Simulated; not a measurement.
# K chain started as a dimerised line: period, moment and channels by functional

How many channels does the K chain started as a dimerised line carry, and how sure is the answer?

Main program and level: unnamed code; DFT PBE, plane waves, PAW; relaxation of a chain's period, in the first sound run; inputs show where later runs differ.

In doubt: warnings of the run leave room for a lower electronic state, so energies may not be the lowest and differences between runs may mislead.

## 1. The starting structure

The cell holds 2 atoms: 2 K. Its edges and angles: a = 12.000 Å, b = 12.000 Å, c = 7.714 Å, α = 90.0°, β = 90.0°, γ = 90.0°. Vacuum lies along a and b. The structure's axis is c.

## 2. Relaxing the period, level PBE, cutoff 420 eV

Band widths follow the bond lengths, so the chain is relaxed first. The atoms and the third cell vector are free; the box across stays fixed as vacuum. Moments are seeded so that a magnetic state can form if it lies lower. A Fermi-Dirac smearing is set since the result may be a metal. The pressure printed is a third of the stress's trace over the whole box, vacuum included; only the stress along the axis is relaxed.

Input file input.yaml:

```yaml
crystal:
  lattice:
    - [12.0, 0.0, 0.0]
    - [0.0, 12.0, 0.0]
    - [0.0, 0.0, 7.714]
  atoms:
    - { symbol: K, position: [0.5, 0.5, 0.0], spin: 0.5 }
    - { symbol: K, position: [0.5, 0.5, 0.45], spin: 0.5 }
magnetization:
  spin_polarized: true
kpoints:
  mp_grid: { grid: [1, 1, 11] }
scf:
  occupations: { method: fermi_dirac, width: 0.05 }
hamiltonian:
  xc: pbe
relax:
  cell: { fix: [a, b, alpha, beta, gamma] }
  max_steps: 60
```

The run is started by

```
$ dft run input.yaml --threads 4 --pin off --max-ram 16384MiB --backend cpu --events-out ev --progress --plain --runs-dir out
```

Numbers of over 12 decimals in the logs are rounded to 6 here.

The program printed:

```text
Engine: dft, aarch64-unknown-linux-gnu
Pseudopotentials: kind: paw
Pseudopotential: K, paw, valence charge 9, recommended cutoff 420 eV (normal), K.paw
Functional definition: PBE
  parameter kappa = 0.804
  parameter beta = 0.066725
  exchange = pbe_x(kappa = kappa, mu = beta*pi^2/3)
  correlation = pbe_c(beta = beta)
Crystal: 2 atoms, lattice volume = 1110.816 Å³
Basis set: ecut = 420 eV, 21737 PW (Γ), exchange–correlation on 162×162×108 points (8 copies of the dense FFT grid, shifted against one another)
Bands: 14, of which v1, the nominal top of the filled ones, is band 9 counted from 1 (8 counted from 0)
Symmetry: 16 space group operations
Space group: P4/mmm (ITA 123), of the structure as read, at distance tolerance 1.0e-4 Å
Magnetic group: BNS 123.339 (UNI 999), of the structure as read, at distance tolerance 1.0e-4 Å
k-points: 6 of 11
Non-local potential: K, projectors of the file, l = 0: 3, l = 1: 2, l = 2: 2
PAW form: soft (Blöchl's): semilocal exchange-correlation on the pseudo side does not see the compensation charge
PAW one-centre angular grid: K, 110 points (default); XC on 64 Gauss nodes
Initial density: superposition of atomic densities (neutral atoms: chi_scale 0, normalization atom)
Starting moments: Σ|m| = 1 μB on 2 of 2 sites
Initial wavefunctions: pseudopotential atomic-orbital guess
Functional: x = pbe(κ = 0.804, μ = 0.219515), c = pbe(β = 0.066725)
iter 1 solved again at ethr=3.30e-4 eV; its pass at ethr=3.10e-3 eV (dr2=5.93e-2 eV) is discarded
SCF iter   1: F=—  HF=-3074.357965 eV  |F-HF|=—  |Δ(HF+E_count)|=         —  Δρ=4.92e-3 (↑4.92e-3 ↓4.17e-3)  dr2=6.44e-2  dr2_m=2.06e-1  M=0.029 μB ∫|m|=0.054 μB  β_m=0.30  ethr=3.30e-4  ⟨swp⟩=1.2  Hψ=1480  notcnv=0
preconditioner: auto → Resta (q_TF=auto, 1.372 Å⁻¹)  ε∞=1.6  [insulator: Δε(μ)=0.222 eV  Ē_g=1.994 eV  σ=0.050 eV  W_gap=0.80  n_scr=46 (ndim 8)  ℏωp=1.6 eV  f_vac=0.677  D(μ)=0.79/eV (n_scr^D=0)  ε∞_Penn≈1.6  vacuum switching on, ρ_ref=2.9e-4 e/Å³]
spin=Collinear: Resta preconditioning applied to the charge; magnetization (m = ρ↑ − ρ↓) channel mixes plain (no charge-response kernel on spin).
SCF iter   2: F=—  HF=-3074.413494 eV  |F-HF|=—  |Δ(HF+E_count)|=   5.55e-2  Δρ=3.42e-3 (↑3.42e-3 ↓3.04e-3)  dr2=2.86e-2  dr2_m=1.05e-1  M=0.022 μB ∫|m|=0.041 μB  β_m=0.30  ethr=3.30e-4  ⟨swp⟩=2.8  Hψ=259  notcnv=0
SCF iter   3: F=—  HF=-3074.446127 eV  |F-HF|=—  |Δ(HF+E_count)|=   3.26e-2  Δρ=2.34e-3 (↑2.23e-3 ↓2.34e-3)  dr2=4.92e-3  dr2_m=5.28e-2  M=0.017 μB ∫|m|=0.030 μB  β_m=0.30  ethr=1.59e-4  ⟨swp⟩=2.8  Hψ=316  notcnv=0
SCF iter   4: F=—  HF=-3074.460940 eV  |F-HF|=—  |Δ(HF+E_count)|=   1.48e-2  Δρ=1.67e-3 (↑1.58e-3 ↓1.67e-3)  dr2=3.50e-4  dr2_m=2.68e-2  M=0.012 μB ∫|m|=0.022 μB  β_m=0.30  ethr=2.73e-5  ⟨swp⟩=3.2  Hψ=283  notcnv=0
SCF iter   5: F=—  HF=-3074.467574 eV  |F-HF|=—  |Δ(HF+E_count)|=   6.63e-3  Δρ=1.18e-3 (↑1.13e-3 ↓1.18e-3)  dr2=8.05e-5  dr2_m=1.36e-2  M=0.009 μB ∫|m|=0.016 μB  β_m=0.30  ethr=1.95e-6  ⟨swp⟩=2.4  Hψ=256  notcnv=0
SCF iter   6: F=—  HF=-3074.471054 eV  |F-HF|=—  |Δ(HF+E_count)|=   3.48e-3  Δρ=8.27e-4 (↑8.27e-4 ↓8.19e-4)  dr2=1.09e-5  dr2_m=6.90e-3  M=0.006 μB ∫|m|=0.012 μB  β_m=0.30  ethr=4.47e-7  ⟨swp⟩=2.4  Hψ=274  notcnv=0
Mixer restart at iter 6: flushing history
spin-set hold released at iteration 6 (site moments contracting): the magnetisation degrees of freedom join the quasi-Newton model from the next iteration; the mixer history was flushed
SCF iter   7: F=—  HF=-3074.472738 eV  |F-HF|=—  |Δ(HF+E_count)|=   1.68e-3  Δρ=5.89e-4 (↑5.89e-4 ↓5.85e-4)  dr2=6.15e-6  dr2_m=3.51e-3  M=0.005 μB ∫|m|=0.010 μB  β_m=0.65  ethr=6.06e-8  ⟨swp⟩=2.0  Hψ=276  notcnv=0
SCF iter   8: F=—  HF=-3074.474461 eV  |F-HF|=—  |Δ(HF+E_count)|=   1.72e-3  Δρ=8.64e-6 (↑8.64e-6 ↓8.16e-6)  dr2=2.16e-7  dr2_m=7.02e-7  M=0.000 μB ∫|m|=0.003 μB  β_m=0.82  ethr=3.42e-8  ⟨swp⟩=3.6  Hψ=369  notcnv=0
SCF iter   9: F=—  HF=-3074.474531 eV  |F-HF|=—  |Δ(HF+E_count)|=   7.02e-5  Δρ=2.81e-6 (↑2.49e-6 ↓2.81e-6)  dr2=1.61e-7  dr2_m=6.24e-8  M=0.000 μB ∫|m|=0.003 μB  β_m=0.91  ethr=5.56e-10  ⟨swp⟩=6.1  Hψ=560  notcnv=0
SCF iter  10: F=—  HF=-3074.474531 eV  |F-HF|=—  |Δ(HF+E_count)|=   3.47e-7  Δρ=1.52e-6 (↑1.52e-6 ↓1.25e-6)  dr2=2.13e-7  dr2_m=3.12e-9  M=-0.000 μB ∫|m|=0.003 μB  β_m=0.73  ethr=8.97e-10  ⟨swp⟩=2.2  Hψ=260  notcnv=0
SCF iter  11: F=—  HF=-3074.474531 eV  |F-HF|=—  |Δ(HF+E_count)|=   2.26e-8  Δρ=3.09e-7 (↑2.22e-7 ↓3.09e-7)  dr2=2.06e-9  dr2_m=6.40e-10  M=-0.000 μB ∫|m|=0.003 μB  β_m=0.86  ethr=5.56e-10  ⟨swp⟩=2.4  Hψ=580  notcnv=0
SCF iter  12: F=—  HF=-3074.474531 eV  |F-HF|=—  |Δ(HF+E_count)|=   1.37e-8  Δρ=1.39e-7 (↑1.19e-7 ↓1.39e-7)  dr2=1.63e-10  dr2_m=1.65e-10  M=-0.000 μB ∫|m|=0.003 μB  β_m=0.93  ethr=1.15e-11  ⟨swp⟩=3.9  Hψ=385  notcnv=0
SCF iter  13: F=—  HF=-3074.474531 eV  |F-HF|=—  |Δ(HF+E_count)|=   4.88e-9  Δρ=1.04e-7 (↑9.89e-8 ↓1.04e-7)  dr2=4.29e-12  dr2_m=1.04e-10  M=-0.000 μB ∫|m|=0.003 μB  β_m=0.97  ethr=1.00e-12  ⟨swp⟩=3.4  Hψ=341  notcnv=0
SCF iter  14: F=—  HF=-3074.474531 eV  |F-HF|=—  |Δ(HF+E_count)|=   3.37e-9  Δρ=9.90e-8 (↑9.90e-8 ↓9.57e-8)  dr2=1.36e-12  dr2_m=9.62e-11  M=-0.000 μB ∫|m|=0.003 μB  β_m=0.98  ethr=1.00e-12  ⟨swp⟩=3.2  Hψ=318  notcnv=0
SCF iter  15: F=—  HF=-3074.474531 eV  |F-HF|=—  |Δ(HF+E_count)|=   1.20e-8  Δρ=8.32e-8 (↑8.32e-8 ↓8.07e-8)  dr2=6.50e-12  dr2_m=6.75e-11  M=-0.000 μB ∫|m|=0.002 μB  β_m=0.99  ethr=1.00e-12  ⟨swp⟩=3.7  Hψ=346  notcnv=0
SCF iter  16: F=-3074.474531 eV  HF=-3074.474531 eV  |F-HF|=5.05e-11  |Δ(HF+E_count)|=   2.71e-8  Δρ=2.18e-8 (↑2.18e-8 ↓1.49e-8)  dr2=3.00e-11  dr2_m=1.80e-12  M=-0.000 μB ∫|m|=0.000 μB  ethr=1.00e-12  ⟨swp⟩=5.0  Hψ=438  notcnv=0
WARN: the starting moments were not kept: the SCF closed with an absolute magnetisation of 2.6e-4 μB, where they sum to 1 μB in size (2 sites). That is at most 0.1 of that sum. Measured as dr2_m measures the in/out step, that magnetisation stands 1.1e-9 eV from none, at or under the dr2_threshold of 1.0e-7 eV: it is no larger than a step whose dr2_m would equal this threshold. The system may hold no moment; this SCF  [...]
SCF 1 converged in 16 iterations: F = -3074.474531 eV  dr2 = 3.00e-11
  greatest PAW one-centre occupation: 0.989 electrons in one spin orbital (limit 2), on the K atom at site 1 (counted from 0), in its partial waves of l = 0
[...]
the starting moments were not kept: the SCF closed with an absolute magnetisation of 2.6e-4 μB, where they sum to 1 μB in size (2 sites). That is at most 0.1 of that sum. Measured as dr2_m measures the in/out step, that magnetisation stands 1.0e-9 eV from none, at or under the dr2_threshold of 2.0e-7 eV: it is no larger than a step whose dr2_m would equal this threshold.
The SCF converged. Along the directions that its mixing steps explored, a Ritz value of the dielectric operator 1 − χ₀K read negative at each of the last 4 readings (its real part and the size of its imaginary part sum to between -0.10 and -0.0036).
SCF 3 converged in 11 iterations: F = -3074.597019 eV  dr2 = 9.05e-11
relax step   3: F+E_penalty+E_count = -3074.59701866 eV  Δ(F+E_penalty+E_count) = -9.290e-2 eV  max|allowed force component| = 4.323e-2 eV/Å  Δτ_max = 0.1407 Å  P = +0.026 GPa  Ω = 1156.366 Å³  energy of the carried Pulay correction = -2.153e-5 eV  fix = [a, b, alpha, beta, gamma]  reactions: a -0.010, b -0.010 GPa  (11 SCF iters, dr2 threshold 2.00e-7 eV, accepted)
[...]
relax step   4: F+E_penalty+E_count = -3074.61294101 eV  Δ(F+E_penalty+E_count) = -1.592e-2 eV  max|allowed force component| = 1.393e-3 eV/Å  Δτ_max = 0.0244 Å  P = +0.007 GPa  Ω = 1190.608 Å³  energy of the carried Pulay correction = -3.716e-5 eV  fix = [a, b, alpha, beta, gamma]  reactions: a -0.010, b -0.010 GPa  (11 SCF iters, accepted)
[...]
relax step   5: F+E_penalty+E_count = -3074.61652863 eV  Δ(F+E_penalty+E_count) = -3.588e-3 eV  max|allowed force component| = 8.554e-3 eV/Å  Δτ_max = 0.0084 Å  P = -0.004 GPa  Ω = 1213.941 Å³  energy of the carried Pulay correction = -4.754e-5 eV  fix = [a, b, alpha, beta, gamma]  reactions: a -0.010, b -0.010 GPa  (11 SCF iters, accepted)
[...]
relax step   6: F+E_penalty+E_count = -3074.61673818 eV  Δ(F+E_penalty+E_count) = -2.095e-4 eV  max|allowed force component| = 6.694e-3 eV/Å  Δτ_max = 0.0013 Å  P = -0.006 GPa  Ω = 1219.752 Å³  energy of the carried Pulay correction = -5.010e-5 eV  fix = [a, b, alpha, beta, gamma]  reactions: a -0.010, b -0.010 GPa  (10 SCF iters, accepted)
Basis set: ecut = 420 eV, 23789 PW (Γ), exchange–correlation on 162×162×120 points (8 copies of the dense FFT grid, shifted against one another)
Initial wavefunctions: pseudopotential atomic-orbital guess (no wavefunctions were taken with the density)
iter 1 solved again at ethr=1.35e-6 eV; its pass at ethr=3.10e-3 eV (dr2=2.44e-4 eV) is discarded
SCF iter   1: F=—  HF=-3074.616693 eV  |F-HF|=—  |Δ(HF+E_count)|=         —  Δρ=2.53e-6 (↑2.53e-6 ↓2.53e-6)  dr2=2.22e-8  dr2_m=7.75e-13  M=-0.000 μB ∫|m|=0.000 μB  β_m=0.30  ethr=1.35e-6  ⟨swp⟩=3.7  Hψ=1670  notcnv=0
eigensolver tolerance schedule: the retry pair's looser diagonalisation over-reported the residual by 10996.30 of it (diagonalisation noise at an unbounded share of the residual, at the tolerance the schedule requests for it); recorded, not acted on — ethr = c·dr2/N_el stays at c = 1.0e-1
preconditioner: auto → Resta (q_TF=auto, 1.351 Å⁻¹)  ε∞=1.6  [insulator: Δε(μ)=0.217 eV  Ē_g=1.891 eV  σ=0.050 eV  W_gap=0.79  n_scr=46 (ndim 8)  ℏωp=1.5 eV  f_vac=0.702  D(μ)=1.37/eV (n_scr^D=0)  ε∞_Penn≈1.6  vacuum switching on, ρ_ref=2.6e-4 e/Å³]
spin=Collinear: Resta preconditioning applied to the charge; magnetization (m = ρ↑ − ρ↓) channel mixes plain (no charge-response kernel on spin).
SCF iter   2: F=—  HF=-3074.616790 eV  |F-HF|=—  |Δ(HF+E_count)|=   9.65e-5  Δρ=1.80e-6 (↑1.80e-6 ↓1.80e-6)  dr2=1.17e-8  dr2_m=8.37e-13  M=-0.000 μB ∫|m|=0.000 μB  β_m=0.63  ethr=1.23e-10  ⟨swp⟩=3.3  Hψ=375  notcnv=0
SCF iter   3: F=—  HF=-3074.616819 eV  |F-HF|=—  |Δ(HF+E_count)|=   2.94e-5  Δρ=2.98e-7 (↑2.98e-7 ↓2.97e-7)  dr2=2.30e-9  dr2_m=1.16e-12  M=-0.000 μB ∫|m|=0.000 μB  β_m=0.58  ethr=6.51e-11  ⟨swp⟩=4.2  Hψ=340  notcnv=0
SCF iter   4: F=—  HF=-3074.616819 eV  |F-HF|=—  |Δ(HF+E_count)|=   3.56e-7  Δρ=1.46e-7 (↑1.45e-7 ↓1.46e-7)  dr2=6.03e-10  dr2_m=1.31e-12  M=-0.000 μB ∫|m|=0.000 μB  β_m=0.79  ethr=1.28e-11  ⟨swp⟩=3.0  Hψ=200  notcnv=0
SCF iter   5: F=—  HF=-3074.616821 eV  |F-HF|=—  |Δ(HF+E_count)|=   1.45e-6  Δρ=5.09e-8 (↑5.09e-8 ↓3.41e-8)  dr2=3.47e-10  dr2_m=1.83e-12  M=0.000 μB ∫|m|=0.000 μB  β_m=0.63  ethr=3.35e-12  ⟨swp⟩=4.5  Hψ=312  notcnv=0
SCF iter   6: F=-3074.616821 eV  HF=-3074.616821 eV  |F-HF|=1.35e-9  |Δ(HF+E_count)|=   4.91e-9  Δρ=1.79e-8 (↑1.67e-8 ↓1.79e-8)  dr2=1.61e-11  dr2_m=2.07e-12  M=0.000 μB ∫|m|=0.000 μB  ethr=1.00e-12  ⟨swp⟩=5.3  Hψ=724  notcnv=0
the starting moments were not kept: the SCF closed with an absolute magnetisation of 8.3e-5 μB, where they sum to 1 μB in size (2 sites). That is at most 0.1 of that sum.
SCF 7 converged in 6 iterations: F = -3074.616821 eV  dr2 = 1.61e-11
relax step   7: F+E_penalty+E_count = -3074.61682079 eV  Δ(F+E_penalty+E_count) = -8.261e-5 eV  max|allowed force component| = 6.685e-3 eV/Å  Δτ_max = 0.0000 Å  P = -0.006 GPa  Ω = 1219.752 Å³  fix = [a, b, alpha, beta, gamma]  reactions: a -0.010, b -0.010 GPa  stress off target by 1.81e-3 GPa on what of the cell is left free  SCF on the basis re-selected at this cell (its energy is not comparable with the rows above)  (6 SCF iters)
basis re-selected at this cell: Δ(F+E_penalty+E_count) = -8.261e-5 eV, ΔP = +0.000 GPa vs the last step (what re-selecting the basis moved, of the pressure what is left beyond the Pulay correction that the steps carried, after the strain that the cell walked since its last selection, with what the two solves' SCF thresholds leave and, on support functions, any second-order correction that the steps lacked; it is no measure of the basis error at this ecutwfc). The dense FFT grid was sized anew with the basis: this SCF ran on 81×81×60 points, the steps before it on 81×81×54, so part of this shift can come from that change (see relax.cell in the input reference). [rest of the remark cut]
SCF converged after 6 iterations
Magnetization: 0.0000 μB (9.0000 up, 9.0000 down)
Absolute magnetization: 0.0001 μB (∫|ρ↑−ρ↓|, with the PAW one-centre terms)
Spin contamination: 0.0000 ħ² per cell (⟨S²⟩ above its minimum at these occupations)
Per-site moments (μB) at R_I (Å): [(-5.8422536554030636e-8, 1.741565), (-5.8422536534793797e-8, 1.741565)]
Free energy (F): -3074.616821 eV
Harris-Foulkes:  -3074.616821 eV  (|F-HF|=1.35e-9)
Internal energy: -3074.604247 eV  (E = F + TS)
E sigma→0 (E₀):  -3074.610534 eV
Entropy (-TS):   -0.012574 eV (-6.287 meV/atom)
Fermi energy:    -1.912211 eV
--- Per-component energies (eV) ---
  E_band       = -358.200367
  E_kinetic    = 502.998090
  E_local      = -2618.591659  (includes V_loc(G=0)·N_el)
  E_nonlocal   = 26.372048
  E_hartree    = 1056.610991
  E_xc         = -266.174673
  E_vxc        = -324.288214  (∫ρ·V_xc dr)
  E_paw        = -1563.769704  (= ΣΔE_a)
  E_vpaw       = -57.912701  (= ΣTr[D̂ρ^β])
  E_aug_tail   = -0.000007  (compensation charges beyond the density's cutoff)
  E_ewald      = -212.049334
  E_smearing   = -0.012574  (= −TS)
  E_closure    = -0.000000  (closes the sum)
  Σ components = -3074.616821   (vs F -3074.616821, Δ=0.00e0)
--- Forces (eV/Å), atoms counted from 1 ---
  atom   1  K      0.00000000     0.00000000     0.00668478
  atom   2  K      0.00000000     0.00000000    -0.00668478
  max |Σ_I F_I| component: 0.00e0 eV/Å
--- Stress (GPa, compression-positive) ---
       -0.009854       0.000000       0.000000
        0.000000      -0.009854       0.000000
        0.000000       0.000000       0.001813
  P = ⅓ Tr σ = -0.0060 GPa (-0.060 kbar)
--- Relaxed structure (6 steps of the walk, 6 accepted, 1 SCFs on fresh bases) ---
  F+E_penalty+E_count = -3074.61682079 eV   max|allowed force component| = 6.685e-3 eV/Å   (the final SCF, on the basis selected at the relaxed cell)
  cell:  # Å, volume = 1219.7519 Å³
    - [12.0, 0.0, 0.0]
    - [0.0, 12.0, 0.0]
    - [0.0, 0.0, 8.470500]
  atoms:
    - { symbol: K, position: [0.5, 0.5, -0.025784] }
    - { symbol: K, position: [0.5, 0.5, 0.475784] }
```

The job ended after 38 s (4 threads of Arm Neoverse V1, shared host; peak memory 1.1 GiB).

Relaxation path:

| step | energy less that of the first step (eV) | largest force component (eV/Å) | pressure (GPa) | volume (Å³) |
| --- | --- | --- | --- | --- |
| 1 | 0.0000 | 0.4414 | 0.07 | 1110.82 |
| 2 | -0.0296 | 0.3658 | 0.07 | 1116.39 |
| 3 | -0.1225 | 0.0432 | 0.03 | 1156.37 |
| 4 | -0.1384 | 0.0014 | 0.01 | 1190.61 |
| 5 | -0.1420 | 0.0086 | 0.00 | 1213.94 |
| 6 | -0.1422 | 0.0067 | -0.01 | 1219.75 |
| 7* | -0.1423 | 0.0067 | -0.01 | 1219.75 |

Relaxation steps marked * repeat the geometry before them on a plane-wave basis chosen anew for their cell, so energy and pressure can jump there.

The run keeps the 16 symmetry operations that it works with, so distortions that break them were not tested.

| cell as run | before | after | change |
| --- | --- | --- | --- |
| c (Å) | 7.714 | 8.470 | +9.8 % |

The atoms that moved most (Å, along periodic axes as changes of fractional coordinates times the final cell, across vacuum about the mean position):

| atom | dx | dy | dz | length |
| --- | --- | --- | --- | --- |
| K1 | 0.000 | 0.000 | -0.218 | 0.218 |
| K2 | 0.000 | 0.000 | 0.218 | 0.218 |

The relaxed structure:

```xyz
2
Lattice="12.0000 0.0000 0.0000 0.0000 12.0000 0.0000 0.0000 0.0000 8.4705" Properties=species:S:1:pos:R:3
K     6.0000    6.0000   -0.2184
K     6.0000    6.0000    4.0301
```

This step gave:

```yaml
energy_at_zero_smearing: -3074.6105 eV
cell_length_along_the_wire: 8.470 Å
```

The cell's length comes to 8.470 Å with no moment. The two atoms stand evenly on a line, so the true period is half of it.

(Part 1 of 3 ends here.)

[Logs are printed without paths, hosts, clocks, repeated set-up lines and the standing remarks that a program may print on its own settings, such as how far it seeks lower states.]

[Hosts, paths, dates, database ids (printed as entryN), source tags and the programs' standing remarks are cut or masked in the printed files.]
